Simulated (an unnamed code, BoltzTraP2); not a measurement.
**Strain and the band edges of KCuCl2 (invented, CuAu-ordered zincblende type)**

Wanted: volume and shear deformation potentials of KCuCl2 (invented, CuAu-ordered zincblende type), with elastic constants from the same runs. The cell was relaxed beforehand at this level; its volume lies 11.5 % under that of the starting entry.

Method: DFT PBEsol, scalar-relativistic, plane waves, PAW, in the unnamed code.

## 1. Set-up

It takes space group P-4m2 (No. 115, tetragonal). The conventional cell has a = 4.174 Å, b = 4.174 Å, c = 6.241 Å, α = 90.00°, β = 90.00°, γ = 90.00°. Nearest to K lie 4 Cl at 2.94 Å. Nearest to Cu lie 4 Cl at 2.34 Å. Nearest to Cl lie 2 Cu at 2.34 Å and 2 K at 2.94 Å. Farther neighbours and most contacts between anions are not listed.

As a file:

```cif
data_structure
_symmetry_space_group_name_H-M 'P-4m2'
_symmetry_Int_Tables_number 115
_cell_length_a 4.1745
_cell_length_b 4.1745
_cell_length_c 6.2413
_cell_angle_alpha 90.000
_cell_angle_beta 90.000
_cell_angle_gamma 90.000
_cell_volume 108.76
loop_
_atom_site_label
_atom_site_type_symbol
_atom_site_symmetry_multiplicity
_atom_site_Wyckoff_symbol
_atom_site_fract_x
_atom_site_fract_y
_atom_site_fract_z
_atom_site_occupancy
K1 K 1 a 0.00000 0.00000 0.00000 1
Cu1 Cu 1 c 0.50000 0.50000 0.50000 1
Cl1 Cl 2 g 0.00000 0.50000 0.33176 1
```

## 2. Tighter thresholds

The runs that follow take small differences, which need a base closer to rest than an ordinary relaxation gives.

File input.yaml:

```yaml
crystal:
  lattice:
    - [4.1744919229, 0.0, 0.0]
    - [0.0, 4.1744919229, 0.0]
    - [0.0, 0.0, 6.2412601665]
  atoms:
    - { symbol: K, position: [0.0, 0.0, 0.0] }
    - { symbol: Cu, position: [0.5, 0.5, 0.5] }
    - { symbol: Cl, position: [0.0, 0.5, 0.3317644229] }
    - { symbol: Cl, position: [0.5, 0.0, 0.6682355771] }
kpoints:
  mp_grid: { grid: [6, 6, 6] }
hamiltonian:
  xc: pbesol
scf:
  occupations: { method: fixed }
output:
  forces: true
  stress: true
  eigenvalues: true
relax:
  adjacent_minimum: "off"
  f_tol: 0.001
  max_steps: 60
  cell: { stress_tol: 0.01 }
```

On the command line:

```console
> dft run input.yaml --threads 2 --pin off --max-ram 5120MiB --backend cpu --events-out ev --progress --plain --runs-dir out
```

Numbers of over 12 decimals in the logs are rounded to 6 here.

The log of the run:

```text
Engine: dft, x86_64-unknown-linux-gnu
Pseudopotentials: kind: paw
Pseudopotential: K, paw, valence charge 9, recommended cutoff 420 eV (normal), K.paw
Pseudopotential: Cu, paw, valence charge 19, recommended cutoff 420 eV (normal), Cu.paw
Pseudopotential: Cl, paw, valence charge 7, recommended cutoff 420 eV (normal), Cl.paw
Functional definition: PBEsol
  exchange = pbesol_x
[...]
F+E_penalty+E_count = -10230.63642200 eV   max|allowed force component| = 3.343e-4 eV/Å   (the final SCF, on the basis selected at the relaxed cell)
  cell:  # Å, volume = 108.7632 Å³
    - [4.174359, 0.0, 0]
    - [0.0, 4.174359, 0.0]
    - [0, 0.0, 6.241693]
  atoms:
    - { symbol: K, position: [0, 0.0, 0] }
    - { symbol: Cu, position: [0.5, 0.5, 0.5] }
    - { symbol: Cl, position: [0, 0.5, 0.331780] }
    - { symbol: Cl, position: [0.5, 0.0, 0.668220] }
[key lines of the parts left out:]
SCF converged after 7 iterations
Free energy (F): -10230.636422 eV
Fermi energy:    4.328763 eV
P = ⅓ Tr σ = -0.0019 GPa (-0.019 kbar)
```

The job ended after 18 s (2 threads of Intel Xeon Platinum 8488C (Sapphire Rapids), shared host; peak memory 0.47 GiB).

Little changed from the start: no atom moved by 0.005 Å and no cell edge by 0.1 %.

This step gave:

```
free energy                         : -10230.6364 eV
pressure                            : -0.001945 GPa
energy per atom                     : -2557.6591 eV
volume per atom                     : 27.19 Å³
VBM k                               : 0, 0.1667, 0
CBM k                               : 0, 0, 0
gap on the ground-state mesh        : 1.319 eV
direct gap on the ground-state mesh : 1.350 eV
```

## 3. Curvature at the band edges

Central differences along 13 directions give the curvature at each extremum. Two step lengths are used, which the caption names.

File input.yaml:

```yaml
crystal:
  lattice:
    - [4.1743593572, 0.0, 0.0]
    - [0.0, 4.1743593572, 0.0]
    - [0.0, 0.0, 6.2416926783]
  atoms:
    - { symbol: K, position: [0.0, 0.0, 0.0] }
    - { symbol: Cu, position: [0.5, 0.5, 0.5] }
    - { symbol: Cl, position: [0.0, 0.5, 0.3317802322] }
    - { symbol: Cl, position: [0.5, 0.0, 0.6682197678] }
kpoints:
  mp_grid: { grid: [6, 6, 6] }
hamiltonian:
  xc: pbesol
scf:
  occupations: { method: gaussian, width: 0.01 }
  n_extra_bands: 10
output:
  eigenvalues: true
  eigenstates:
    kpoints:
      - [0.0, 0.0, 0.0]
      - [0.005314959, 0.0, 0.0]
      - [0.0, 0.005314959, 0.0]
      - [0.0, 0.0, 0.00794717]
      - [0.003758244, 0.003758244, 0.0]
      - [0.003758244, -0.003758244, 0.0]
      - [0.003758244, 0.0, 0.005619498]
      - [0.003758244, 0.0, -0.005619498]
      [... 151 more points cut here ...]
checkpoint:
  read: start.run
  write: ck
  compress: false
  write_wavefunctions: false
  write_every: 100000
```

The log of the run:

```text
Warning: checkpoint.read: basis.xc_grid differs: saved 2, current 1 (points along each axis for each point of the dense box; where the key is left out runs that use forces, runs that use the stress, dielectric runs by a finite field, finite-displacement phonons, runs of phonons.displacement_patterns under a GGA or a meta-GGA, phonons by method: dfpt, dielectric runs by the response, runs on support functions, runs on [...]
[...]
--- Band table (eV; the first three rows and the last of 40) ---
  k-point 0: bands = [... 17 lower, 3.4491, 4.1988, 4.1988, 4.2977, 5.6478, 7.5955, 9.3665, 9.5658, ... 6 higher]
  k-point 1: bands = [... 17 lower, 3.4422, 4.2046, 4.2046, 4.2613, 5.8781, 7.6743, 9.3206, 9.4976, ... 6 higher]
  k-point 2: bands = [... 17 lower, 3.4297, 4.2091, 4.2164, 4.2164, 6.4454, 7.6768, 9.0006, 9.8019, ... 6 higher]
  k-point 39: bands = [... 17 lower, 3.2124, 3.2124, 3.7376, 3.8697, 8.7768, 8.8724, 8.8724, 10.5846, ... 6 higher]
[key lines of the parts left out:]
SCF converged after 3 iterations
Free energy (F): -10230.636456 eV
Fermi energy:    4.988349 eV
```

The job ended after 18 s (2 threads; peak memory 0.57 GiB; 36 s of CPU time).

This step gave:

* free energy: -10230.6365 eV
* gap: 1.294 eV
* least direct gap at the extrema: 1.350 eV

Principal masses from central differences at 0.008 and 0.03 1/Å; none where several bands meet, where no mass tensor could be fitted or where the gap at the point is too small for a parabola. Band extrema:

```tsv
band	point	k1	k2	k3	valleys in the zone	degeneracy	E - E_VBM (eV)	direct gap there (eV)	m1 (m_e)	m2 (m_e)	m3 (m_e)	DOS mass of one valley (m_e)	conductivity mass (m_e)	non-parabolicity (1/eV)
conduction	Γ	0	0	0	1	1	1.294	1.35	0.39	0.39	0.437	0.405	0.404	-
valence	Γ-M 0.20	0.1007	0.1007	0	4	1	0	1.697	2.04	3	11.3	4.11	3.29	-
valence	(0.12,0.12,-0.5)	0.1245	0.1245	-0.5	4	1	-0.0089	3.067	1.65	5.17	64.8	8.21	3.68	-
```

The refined gap is 1.294 eV, 25 meV under the value on the ground-state mesh, which misses an extremum.

## 4. Strained cell: uniform, +0.5 %

Uniform scaling of the cell gives the volume potentials and the stiffness against it.

The cell differs from the one that the last finished run ended in (a 4.174 → 4.195 Å, b 4.174 → 4.195 Å, c 6.242 → 6.273 Å).

File input.yaml:

```yaml
crystal:
  lattice:
    - [4.195231154, 0.0, 0.0]
    - [0.0, 4.195231154, 0.0]
    - [0.0, 0.0, 6.2729011417]
  atoms:
    - { symbol: K, position: [0.0, 0.0, 0.0] }
    - { symbol: Cu, position: [0.5, 0.5, 0.5] }
    - { symbol: Cl, position: [0.0, 0.5, 0.3317802322] }
    - { symbol: Cl, position: [0.5, 0.0, 0.6682197678] }
kpoints:
  mp_grid: { grid: [6, 6, 4] }
hamiltonian:
  xc: pbesol
scf:
  occupations: { method: gaussian, width: 0.01 }
  n_extra_bands: 7
output:
  forces: true
  stress: true
  eigenvalues: true
  eigenstates:
    kpoints:
      - [0.0, 0.0, 0.0]
      - [-0.100652239, -0.100652239, 0.0]
      - [-0.100652239, 0.100652239, 0.0]
  write_potential: true
  volumetric_format: npy
relax:
  adjacent_minimum: "off"
  f_tol: 0.002
  max_steps: 30
```

The log of the run:

```text
[...]
k-point 29: bands = [... 17 lower, 3.1169, 3.1169, 3.6400, 3.7576, 8.6334, 8.7454, 8.7454, 10.3936, ... 3 higher]
--- Relaxed structure (3 steps of the walk, 3 accepted, 0 SCFs on fresh bases) ---
  F+E_penalty+E_count = -10230.63423307 eV   max|allowed force component| = 9.625e-6 eV/Å
  atoms:
    - { symbol: K, position: [0, 0.0, 0] }
    - { symbol: Cu, position: [0.5, 0.5, 0.5] }
    - { symbol: Cl, position: [0, 0.5, 0.332468] }
    - { symbol: Cl, position: [0.5, 0.0, 0.667532] }
[key lines of the parts left out:]
SCF converged after 6 iterations
Free energy (F): -10230.634233 eV
Fermi energy:    4.852266 eV
P = ⅓ Tr σ = -0.4170 GPa (-4.170 kbar)
```

It took 12 s on 2 threads; peak memory 0.46 GiB.

No atom moved by 0.005 Å in the relaxation.

From the run's Fermi level; bands 1 to 21 are filled. Levels at the listed points:

```tsv
k1	k2	k3	band 19 (eV)	band 20 (eV)	band 21 (eV)	band 22 (eV)	band 23 (eV)	band 24 (eV)
0	0	0	-0.7771	-0.7771	-0.6792	0.6459	2.636	4.37
-0.1007	-0.1007	0	-0.977	-0.8909	-0.6208	1.044	2.919	4.495
-0.1007	0.1007	0	-0.977	-0.8909	-0.6208	1.044	2.919	4.495
```

The pressure is -0.42 GPa.

## 5. Strained cell: uniform, -0.5 %

The opposite sign, so that central differences cancel the even orders.

The cell differs from the one that the last finished run ended in (a 4.195 → 4.153 Å, b 4.195 → 4.153 Å, c 6.273 → 6.210 Å).

Changes to input.yaml since step 4:

```diff
@@ -2,5 +2,5 @@
   lattice:
-    - [4.195231154, 0.0, 0.0]
-    - [0.0, 4.195231154, 0.0]
-    - [0.0, 0.0, 6.2729011417]
+    - [4.1534875604, 0.0, 0.0]
+    - [0.0, 4.1534875604, 0.0]
+    - [0.0, 0.0, 6.2104842149]
   atoms:
```

The log of the run:

```text
[...]
Crystal: 4 atoms, lattice volume = 107.140 Å³
Basis set: ecut = 420 eV, 2093 PW (Γ), exchange–correlation on 60×60×90 points (8 copies of the dense FFT grid, shifted against one another)
Bands: 28, of which v1, the nominal top of the filled ones, is band 21 counted from 1 (20 counted from 0)
Symmetry: 8 space group operations
[...]
--- Relaxed structure (3 steps of the walk, 3 accepted, 0 SCFs on fresh bases) ---
  F+E_penalty+E_count = -10230.63418564 eV   max|allowed force component| = 6.216e-5 eV/Å
  atoms:
    - { symbol: K, position: [0, 0.0, 0] }
    - { symbol: Cu, position: [0.500000, 0.500000, 0.500000] }
    - { symbol: Cl, position: [0, 0.500000, 0.331116] }
    - { symbol: Cl, position: [0.500000, 0.0, 0.668884] }
[key lines of the parts left out:]
SCF converged after 6 iterations
Free energy (F): -10230.634186 eV
Fermi energy:    5.127292 eV
P = ⅓ Tr σ = 0.4477 GPa (4.477 kbar)
```

It took 13 s on 2 threads; peak memory 0.46 GiB.

Hardly anything moved in the relaxation; the energy changed by under 0.2 meV an atom.

From the run's Fermi level; bands 1 to 21 are filled. Levels at the listed points:

```tsv
k1	k2	k3	band 19 (eV)	band 20 (eV)	band 21 (eV)	band 22 (eV)	band 23 (eV)	band 24 (eV)
0	0	0	-0.8023	-0.8023	-0.7024	0.6732	2.578	4.376
-0.1007	-0.1007	0	-1.01	-0.92	-0.6483	1.081	2.878	4.617
-0.1007	0.1007	0	-1.01	-0.92	-0.6483	1.081	2.878	4.617
```

The pressure is 0.45 GPa.

## 6. Strained cell: along x, +0.5 %

A stretch along x gives the potentials and stresses for that axis.

The cell differs from the one that the last finished run ended in (a 4.153 → 4.195 Å, b 4.153 → 4.174 Å, c 6.210 → 6.242 Å).

Changes to input.yaml since step 5:

```diff
@@ -2,5 +2,5 @@
   lattice:
-    - [4.1534875604, 0.0, 0.0]
-    - [0.0, 4.1534875604, 0.0]
-    - [0.0, 0.0, 6.2104842149]
+    - [4.195231154, 0.0, 0.0]
+    - [0.0, 4.1743593572, 0.0]
+    - [0.0, 0.0, 6.2416926783]
   atoms:
```

The log of the run:

```text
[...]
Crystal: 4 atoms, lattice volume = 109.307 Å³
Basis set: ecut = 420 eV, 2127 PW (Γ), exchange–correlation on 60×60×90 points (8 copies of the dense FFT grid, shifted against one another)
Bands: 28, of which v1, the nominal top of the filled ones, is band 21 counted from 1 (20 counted from 0)
Symmetry: 4 space group operations
[...]
--- Relaxed structure (4 steps of the walk, 4 accepted, 0 SCFs on fresh bases) ---
  F+E_penalty+E_count = -10230.63605964 eV   max|allowed force component| = 1.837e-3 eV/Å
  atoms:
    - { symbol: K, position: [0.0, 0, -0.000479803] }
    - { symbol: Cu, position: [0.5, 0.500000, 0.499821] }
    - { symbol: Cl, position: [0.0, 0.500000, 0.332544] }
    - { symbol: Cl, position: [0.5, 0, 0.668114] }
[key lines of the parts left out:]
SCF converged after 6 iterations
Free energy (F): -10230.636060 eV
Fermi energy:    4.942109 eV
P = ⅓ Tr σ = -0.1389 GPa (-1.389 kbar)
```

It took 22 s on 2 threads; peak memory 0.47 GiB.

No atom moved by 0.005 Å in the relaxation.

From the run's Fermi level; bands 1 to 21 are filled. Levels at the listed points:

```tsv
k1	k2	k3	band 19 (eV)	band 20 (eV)	band 21 (eV)	band 22 (eV)	band 23 (eV)	band 24 (eV)
0	0	0	-0.7955	-0.7849	-0.6899	0.6542	2.617	4.369
-0.1007	-0.1007	0	-0.9937	-0.9053	-0.6309	1.055	2.905	4.537
-0.1007	0.1007	0	-0.9937	-0.9053	-0.6309	1.055	2.905	4.537
```

## 7. Strained cell: along x, -0.5 %

The opposite sign, so that central differences cancel the even orders.

The cell differs from the one that the last finished run ended in (a 4.195 → 4.153 Å).

Changes to input.yaml since step 6:

```diff
@@ -2,3 +2,3 @@
   lattice:
-    - [4.195231154, 0.0, 0.0]
+    - [4.1534875604, 0.0, 0.0]
     - [0.0, 4.1743593572, 0.0]
```

The log of the run:

```text
[...]
Crystal: 4 atoms, lattice volume = 108.219 Å³
Basis set: ecut = 420 eV, 2109 PW (Γ), exchange–correlation on 60×60×90 points (8 copies of the dense FFT grid, shifted against one another)
Bands: 28, of which v1, the nominal top of the filled ones, is band 21 counted from 1 (20 counted from 0)
Symmetry: 4 space group operations
[...]
k-point 47: bands = [... 17 lower, 3.2479, 3.2483, 3.7709, 3.9102, 8.8211, 8.9076, 8.9156, 10.6443, ... 3 higher]
--- Relaxed structure (4 steps of the walk, 4 accepted, 0 SCFs on fresh bases) ---
  F+E_penalty+E_count = -10230.63606744 eV   max|allowed force component| = 1.449e-3 eV/Å
  atoms:
    - { symbol: K, position: [0.0, 0.0, 0.000456398] }
    - { symbol: Cu, position: [0.5, 0.5, 0.500287] }
    - { symbol: Cl, position: [0.0, 0.5, 0.330990] }
    - { symbol: Cl, position: [0.5, 0.0, 0.668267] }
[key lines of the parts left out:]
SCF converged after 6 iterations
Free energy (F): -10230.636067 eV
Fermi energy:    5.036711 eV
P = ⅓ Tr σ = 0.1395 GPa (1.395 kbar)
```

It took 24 s on 2 threads; peak memory 0.5 GiB; 46 s of CPU time.

No atom moved by 0.005 Å in the relaxation.

From the run's Fermi level; bands 1 to 21 are filled. Levels at the listed points:

```tsv
k1	k2	k3	band 19 (eV)	band 20 (eV)	band 21 (eV)	band 22 (eV)	band 23 (eV)	band 24 (eV)
0	0	0	-0.7959	-0.785	-0.6934	0.6627	2.595	4.384
-0.1007	-0.1007	0	-0.9953	-0.9062	-0.6397	1.067	2.892	4.573
-0.1007	0.1007	0	-0.9953	-0.9062	-0.6397	1.067	2.892	4.573
```

(Part 1 of 2 ends here.)

[Launcher and loader lines and one remark on files are left out of these logs.]

[Logs are printed without paths, hosts, clocks, repeated set-up lines and the standing remarks that a program may print on its own settings, such as how far it seeks lower states.]

[Hosts, paths, dates, database ids (printed as entryN), source tags and the programs' standing remarks are cut or masked in the printed files.]
